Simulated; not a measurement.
**A faulty run on twisted graphene bilayer, 50.57° (148 atoms)**

Program: an electronic-structure code. The cell: 148 C.

The input, input.yaml:

```yaml
crystal:
  lattice:
    - [14.9636, 0.0, 0.0]
    - [-7.4818, 12.95886, 0.0]
    - [0.0, 0.0, 15.53]
  atoms:
    - { symbol: C, position: [0.11713, 0.82884, 0.39044] }
    - { symbol: C, position: [0.12614, 0.73875, 0.39056] }
    - { symbol: C, position: [0.1982, 0.01803, 0.39038] }
    - { symbol: C, position: [0.20722, 0.92795, 0.39045] }
    - { symbol: C, position: [0.14414, 0.55856, 0.39063] }
    - { symbol: C, position: [0.15314, 0.46847, 0.39063] }
    - { symbol: C, position: [0.22524, 0.74776, 0.3906] }
    - { symbol: C, position: [0.23424, 0.65766, 0.39068] }
    - { symbol: C, position: [0.30631, 0.93695, 0.39054] }
    - { symbol: C, position: [0.31532, 0.84686, 0.39063] }
    - { symbol: C, position: [0.09008, 0.0991, 0.39029] }
    - { symbol: C, position: [0.0991, 0.00902, 0.39029] }
    - { symbol: C, position: [0.17116, 0.28829, 0.39044] }
    - { symbol: C, position: [0.18017, 0.1982, 0.39038] }
    - { symbol: C, position: [0.25224, 0.47748, 0.3906] }
    - { symbol: C, position: [0.26125, 0.38739, 0.39056] }
    - { symbol: C, position: [0.33333, 0.66667, 0.39065] }
    - { symbol: C, position: [0.34234, 0.57657, 0.39068] }
    [... 124 atom lines left out ...]
    - { symbol: C, position: [0.06305, 0.69369, 0.60946] }
    - { symbol: C, position: [0.07205, 0.79278, 0.60955] }
    - { symbol: C, position: [0.95495, 0.50451, 0.60937] }
    - { symbol: C, position: [0.96395, 0.6036, 0.60942] }
    - { symbol: C, position: [0.98197, 0.8018, 0.60962] }
    - { symbol: C, position: [0.99098, 0.9009, 0.60971] }
kpoints:
  mp_grid: { grid: [1, 1, 1] }
hamiltonian:
  xc: pbe
  dispersion: d3bj
scf:
  occupations: { method: gaussian, width: 0.025 }
  max_iter: 1
output:
  forces: true
```

Launch:

```bash
$ dft run input.yaml --threads 4 --pin off --max-ram 8192MiB --backend cpu --events-out ev --progress --plain --runs-dir out
```

Numbers of over 12 decimals in the logs are rounded to 6 here.

Log:

```text
Warning: the atoms were moved onto the symmetric positions of the space group found under crystal.symmetry.tolerance 1.0e-5 (fractional; no operation is sought that the atoms, as they stand in a round, miss by more than twice it, and no atom is moved by as much as it), and the run uses the moved positions. [...]
Engine: dft, x86_64-unknown-linux-gnu
Pseudopotentials: kind: paw
Pseudopotential: C, paw, valence charge 4, recommended cutoff 420 eV (normal), C.paw
[... 5 lines on functional and potentials left out ...]
Crystal: 148 atoms, lattice volume = 3011.441 Å³
Basis set: ecut = 420 eV, 58725 PW (Γ), exchange–correlation on 216×216×216 points (8 copies of the dense FFT grid, shifted against one another)
Bands: 444, of which v1, the nominal top of the filled ones, is band 296 counted from 1 (295 counted from 0)
Symmetry: 12 space group operations
Space group: P622 (ITA 177), of the structure as read, at distance tolerance 1.4e-4 Å
k-points: 1
[... 3 lines on functional and potentials left out ...]
Initial density: superposition of atomic densities (neutral atoms: chi_scale 0, normalization atom), corrected by the library's trained network
Initial wavefunctions: pseudopotential atomic-orbital guess
Functional: x = pbe(κ = 0.804, μ = 0.219515), c = pbe(β = 0.066725)
SCF iter   1: F=—  HF=-37158.154072 eV  |F-HF|=—  |Δ(HF+E_count)|=         —  Δρ=2.42e-3  dr2=1.98e-1  ethr=1.77e-3  ⟨swp⟩=1.0  Hψ=2759  notcnv=0
preconditioner: auto → Resta (q_TF=auto, 2.080 Å⁻¹)  ε∞=2.2  [insulator: Δε(μ)=2.700 eV  Ē_g=15.302 eV  σ=0.025 eV  W_gap=1.00  n_scr=454 (ndim 8)  ℏωp=16.5 eV  f_vac=0.552  D(μ)=0.00/eV (n_scr^D=0)  ε∞_Penn≈2.2  vacuum switching on, ρ_ref=1.7e-2 e/Å³]
Error: did not converge after 1 iterations: dr2 = 1.98e-1 (threshold 1.00e-7), under the density mixer `msr1`, which `scf.mixing.algorithm: auto` chose by the deck's other keys (type `scf.mixing.algorithm: msr1` to keep it); raise `scf.max_iter`, [...]
```

The job ended after 9.6 s (4 threads of Intel Xeon Platinum 8488C (Sapphire Rapids), shared host; peak memory 3.5 GiB).

Q: Name the fault and the fix.

Too few SCF iterations: scf.max_iter = 1.

The fix is to allow more cycles.

The run ended unconverged.

[Logs are printed without paths, hosts, clocks, repeated set-up lines and the standing remarks that a program may print on its own settings, such as how far it seeks lower states.]

[Hosts, paths, dates, database ids (printed as entryN), source tags and the programs' standing remarks are cut or masked in the printed files.]
